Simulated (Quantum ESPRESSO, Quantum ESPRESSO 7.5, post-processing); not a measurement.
# 1T-CdCl2, 1 layer: k-mesh convergence

Which setting serves for 1T-CdCl2, 1 layer? The runs below step through one kind of setting.

Main program and level: Quantum ESPRESSO 7.5; plane-wave DFT, PBE, GBRV ultrasoft pseudopotentials.

Report form: the programs' logs are mostly left out.

### Step 1. The structure

The cell holds 3 atoms: 2 Cl and 1 Cd. Cell: a = 3.910 Å, b = 3.910 Å, c = 18.789 Å, α = 90.0°, β = 90.0°, γ = 120.0°. It derives from CdCl2. Vacuum lies along c.

### Step 2. Self-consistent run: 19×19×1 points

The first run is the reference of the series.

The input, c0.in:

```
&control
  prefix = 'c0'
  outdir = './out'
  pseudo_dir = './pseudo'
  calculation = 'scf'
  tprnfor = .true.
/
&system
  ibrav = 0
  nat = 3
  ntyp = 2
  ecutwfc = 40
  ecutrho = 200
  occupations = 'smearing'
  smearing = 'fd'
  degauss = 0.004
  assume_isolated = 'esm'
  esm_bc = 'bc1'
/
&electrons
  conv_thr = 1e-07
  mixing_beta = 0.4
  electron_maxstep = 120
  mixing_mode = 'local-TF'
/
ATOMIC_SPECIES
  Cl  35.4500  cl_pbe_v1.4.uspp.F.UPF
  Cd  112.4140  cd_pbe_v1.uspp.F.UPF
CELL_PARAMETERS angstrom
  3.91000000000000 0.00000000000000 0.00000000000000
  -1.95500000000000 3.38615932879715 0.00000000000000
  0.00000000000000 0.00000000000000 18.78885438199983
ATOMIC_POSITIONS crystal
  Cl  0.666666666667 0.333333333333 -0.047604136624
  Cd  0.000000000000 0.000000000000 0.000000000000
  Cl  0.333333333333 0.666666666667 0.047604136624
K_POINTS automatic
  19 19 1 0 0 0
```

Command:

```console
OMP_NUM_THREADS=1 mpirun -n 4 pw.x -nk 4 -in c0.in > c0.out
```

Wall time 75 s (4 MPI ranks of Arm Neoverse V1, shared host); peak memory 0.65 GiB; 5 min of CPU time.

Numbers from this step:

- free energy: -2468.0562 eV
- Fermi energy: -5.392 eV
- valence top, on the run's zero: -6.788 eV
- conduction bottom, on the run's zero: -2.913 eV
- gap by band count: 3.875 eV
- vacuum line at the lower end of the cell, over the valence top: 6.788 eV
- vacuum line at the upper end of the cell, over the valence top: 6.788 eV

Electrostatic potential energy of an electron; zero at the highest filled level of the SCF mesh. Potential energy, planar mean against z:

z (Å), potential energy, planar mean (eV) and a bar from the least value:
```
       -9        6.8 ##############################
       -8        6.8 ##############################
       -7        6.8 ##############################
       -6        6.8 ##############################
       -5        6.8 ##############################
       -4        6.8 ##############################
       -3        6.7 ##############################
       -2        5.8 ############################
       -1       -9.1 
        0       -7.1 ####
        1       -9.1 
        2        5.8 ############################
        3        6.7 ##############################
        4        6.8 ##############################
        5        6.8 ##############################
        6        6.8 ##############################
        7        6.8 ##############################
        8        6.8 ##############################
        9        6.8 ##############################
```

The program's own clock; routines nest. Time by routine:

```tsv
routine	wall time (s)	calls
PWSCF	74.77	1
electrons	72.84	1
c_bands	54.71	19
cegterg	44.45	190
h_psi	33.52	1934
fftw	28.86	27874
vloc_psi	28.01	1934
sum_band	7.75	19
mix_rho	6.19	19
ffts	3.54	2129
calbec	3.3	2164
add_vuspsi	2.77	1934
newd	2.75	19
s_psi	2.65	1934
```

The vacuum levels are read from the outermost 0.7 Å of the cell on either side.

The run needed 18 iterations to bring the estimated error under 1e-07 Ry; the largest force on any atom, held or free, is 4.05 eV/Å, so this geometry is far from relaxed and its levels are not those of the real material.

Inside the slab this potential holds the local part of the pseudopotentials, which can be repulsive at the nuclei; only its value in the vacuum has a meaning of its own.

### Step 3. Self-consistent run: 14×14×1 points

c1.in is the input of step 2 with these lines changed:

```diff
@@ -1,3 +1,3 @@
 &control
-  prefix = 'c0'
+  prefix = 'c1'
   outdir = './out'
@@ -37,2 +37,2 @@
 K_POINTS automatic
-  19 19 1 0 0 0
+  14 14 1 0 0 0
```

Command:

```console
OMP_NUM_THREADS=1 mpirun -n 4 pw.x -nk 4 -in c1.in > c1.out
```

Elapsed: 48 s, on 4 MPI ranks; peak memory 0.44 GiB.

Read from the output:

* Fermi energy: -5.402 eV
* valence top, on the run's zero: -6.784 eV
* gap by band count: 3.871 eV
* vacuum line at the lower end of the cell, over the valence top: 6.784 eV
* vacuum line at the upper end of the cell, over the valence top: 6.784 eV

The program's own clock; routines nest. Time by routine:

```tsv
routine	wall time (s)	calls
PWSCF	47.67	1
electrons	46.08	1
c_bands	30.87	18
cegterg	25.83	108
h_psi	19.44	1204
fftw	16.68	16202
vloc_psi	16.21	1204
mix_rho	5.78	18
sum_band	5.48	18
ffts	3.3	2004
newd	2.61	18
calbec	1.91	1336
add_vuspsi	1.64	1204
s_psi	1.55	1204
```

Counted from each run's own zero (the valence top), the vacuum level differs from the first run's by -4 meV.

### Step 4. SCF with pw.x: 10×10×1 points

c2.in is the input of step 3 with these lines changed:

```diff
@@ -1,3 +1,3 @@
 &control
-  prefix = 'c1'
+  prefix = 'c2'
   outdir = './out'
@@ -37,2 +37,2 @@
 K_POINTS automatic
-  14 14 1 0 0 0
+  10 10 1 0 0 0
```

Command:

```console
OMP_NUM_THREADS=1 mpirun -n 4 pw.x -nk 4 -in c2.in > c2.out
```

The job ended after 39 s (4 MPI ranks; peak memory 0.46 GiB; 2.6 min of CPU time).

This step gave:

- free energy: -2468.0561 eV
- Fermi energy: -5.431 eV
- valence top, on the run's zero: -6.783 eV
- conduction bottom, on the run's zero: -2.912 eV
- vacuum line at the lower end of the cell, over the valence top: 6.783 eV
- vacuum line at the upper end of the cell, over the valence top: 6.783 eV

The program's own clock; routines nest. Time by routine:

```tsv
routine	wall time (s)	calls
PWSCF	38.63	1
electrons	37.2	1
c_bands	22.1	19
cegterg	18.29	76
h_psi	13.78	797
fftw	11.86	11498
vloc_psi	11.53	797
mix_rho	6.11	19
sum_band	4.8	19
ffts	3.5	2129
newd	2.77	19
v_of_rho	1.53	19
calbec	1.34	889
add_vuspsi	1.13	797
```

Counted from each run's own zero (the valence top), the vacuum level differs from the first run's by -5 meV.

### Step 5. Ground state: 7×7×1 points

c3.in is the input of step 4 with these lines changed:

```diff
@@ -1,3 +1,3 @@
 &control
-  prefix = 'c2'
+  prefix = 'c3'
   outdir = './out'
@@ -37,2 +37,2 @@
 K_POINTS automatic
-  10 10 1 0 0 0
+  7 7 1 0 0 0
```

Command:

```console
OMP_NUM_THREADS=1 mpirun -n 4 pw.x -nk 2 -in c3.in > c3.out
```

Run time: 21 s. Hardware: 4 MPI ranks; peak memory 0.32 GiB.

This step gave:

- Fermi energy: -5.511 eV
- valence top, on the run's zero: -6.808 eV
- conduction bottom, on the run's zero: -2.913 eV
- gap by band count: 3.895 eV
- vacuum line at the lower end of the cell, over the valence top: 6.808 eV
- vacuum line at the upper end of the cell, over the valence top: 6.808 eV

The program's own clock; routines nest. Time by routine:

```tsv
routine	wall time (s)	calls
PWSCF	20.46	1
electrons	19.5	1
c_bands	10.49	17
cegterg	9.53	68
h_psi	7.23	782
fftw	6.3	10832
vloc_psi	6.13	782
sum_band	3.44	17
mix_rho	2.73	17
newd	2.3	17
ffts	1.54	1879
v_of_rho	0.68	17
calbec	0.66	866
init_run	0.55	1
```

Counted from each run's own zero (the valence top), the vacuum level differs from the first run's by +20 meV.

### Step 6. SCF with pw.x: 5×5×1 points

c4.in is the input of step 5 with these lines changed:

```diff
@@ -1,3 +1,3 @@
 &control
-  prefix = 'c3'
+  prefix = 'c4'
   outdir = './out'
@@ -37,2 +37,2 @@
 K_POINTS automatic
-  7 7 1 0 0 0
+  5 5 1 0 0 0
```

Command:

```console
OMP_NUM_THREADS=1 mpirun -n 4 pw.x -nk 2 -in c4.in > c4.out
```

It took 16 s on 4 MPI ranks; peak memory 0.31 GiB.

This step gave:

| Quantity | Value |
| --- | --- |
| free energy | -2468.0555 eV |
| Fermi energy | -5.441 eV |
| valence top, on the run's zero | -6.829 eV |
| conduction bottom, on the run's zero | -2.912 eV |
| gap by band count | 3.917 eV |
| vacuum line at the lower end of the cell, over the valence top | 6.829 eV |
| vacuum line at the upper end of the cell, over the valence top | 6.829 eV |

The program's own clock; routines nest. Time by routine:

```tsv
routine	wall time (s)	calls
PWSCF	15.58	1
electrons	14.66	1
c_bands	6.98	15
cegterg	6.45	45
h_psi	4.92	534
fftw	4.3	7355
vloc_psi	4.2	534
sum_band	2.83	15
mix_rho	2.37	15
newd	2.02	15
ffts	1.35	1629
v_of_rho	0.6	15
init_run	0.5	1
calbec	0.43	591
```

Counted from each run's own zero (the valence top), the vacuum level differs from the first run's by +41 meV.

### Step 7. Self-consistent run: 4×4×1 points

c5.in is the input of step 6 with these lines changed:

```diff
@@ -1,3 +1,3 @@
 &control
-  prefix = 'c4'
+  prefix = 'c5'
   outdir = './out'
@@ -37,2 +37,2 @@
 K_POINTS automatic
-  5 5 1 0 0 0
+  4 4 1 0 0 0
```

Command:

```console
OMP_NUM_THREADS=1 mpirun -n 4 pw.x -nk 1 -in c5.in > c5.out
```

It took 13 s on 4 MPI ranks; peak memory 0.47 GiB.

This step gave:

- free energy: -2468.0517 eV
- Fermi energy: -5.410 eV
- valence top, on the run's zero: -6.778 eV
- conduction bottom, on the run's zero: -2.909 eV
- gap by band count: 3.869 eV
- vacuum line at the lower end of the cell, over the valence top: 6.778 eV
- vacuum line at the upper end of the cell, over the valence top: 6.778 eV

The program's own clock; routines nest. Time by routine:

```tsv
routine	wall time (s)	calls
PWSCF	12.02	1
electrons	11.15	1
c_bands	4.72	16
cegterg	4.58	64
h_psi	3.42	724
fftw	3.01	9856
vloc_psi	2.92	724
sum_band	2.79	16
newd	2.11	16
mix_rho	1.34	16
ffts	0.76	1754
init_run	0.5	1
v_of_rho	0.31	16
calbec	0.31	804
```

Counted from each run's own zero (the valence top), the vacuum level differs from the first run's by -10 meV.

### Step 8. The series side by side

All levels:

```tsv
level	vacuum level over the valence top (eV)	its change from the first (meV)	energy from the first (meV an atom)	SCF iterations	wall time (s)	peak memory (GiB)	CPU time (s)
19×19×1 points	6.788	0	0	18	75.31	0.65	300.6
14×14×1 points	6.784	-4.404	-2.72e-4	17	48.2	0.44	192.4
10×10×1 points	6.783	-5.074	0.001859	18	39.17	0.46	156.3
7×7×1 points	6.808	19.6	0.02649	16	21	0.32	83.67
5×5×1 points	6.829	41.48	0.2219	14	16.11	0.31	64.16
4×4×1 points	6.778	-9.904	1.497	15	12.55	0.47	49.92
```

### Step 9. Summary of results

```
vacuum level over the valence top, 19×19×1 points                                                                  : 6.788 eV
cheapest step of the main series that, with all steps before it, keeps the vacuum level within 20 meV of the first : 7×7×1 points: +20 meV, 84 s of CPU time against 5 min
setting with the largest shift of the level                                                                        : 5×5×1 points: +41 meV
```

**Reading.** The cheapest step of the main series that, with all steps before it, keeps the vacuum level within 20 meV of the first is 7×7×1 points: +20 meV, 84 s of CPU time against 5 min. Over the series the energy moves by up to 1.50 meV an atom and the vacuum level by up to 41 meV. The error doesn't fall steadily with the mesh. The zero is the highest filled level on the mesh, so the level hangs on whether a mesh holds the k-point of the valence top. The times come from a shared host and are rough. Peak memory is sampled during the run and can miss the peak. The geometry is as built, not relaxed.

[Logs are printed without paths, hosts, clocks, repeated set-up lines and the standing remarks that a program may print on its own settings, such as how far it seeks lower states.]

[Hosts, paths, dates, database ids (printed as entryN), source tags and the programs' standing remarks are cut or masked in the printed files.]

[Maps of the electrostatic potential energy from the unnamed code leave out the sawtooth potential of an applied field or a dipole correction, so their vacuum need not be flat; planar profiles and work functions include it.]
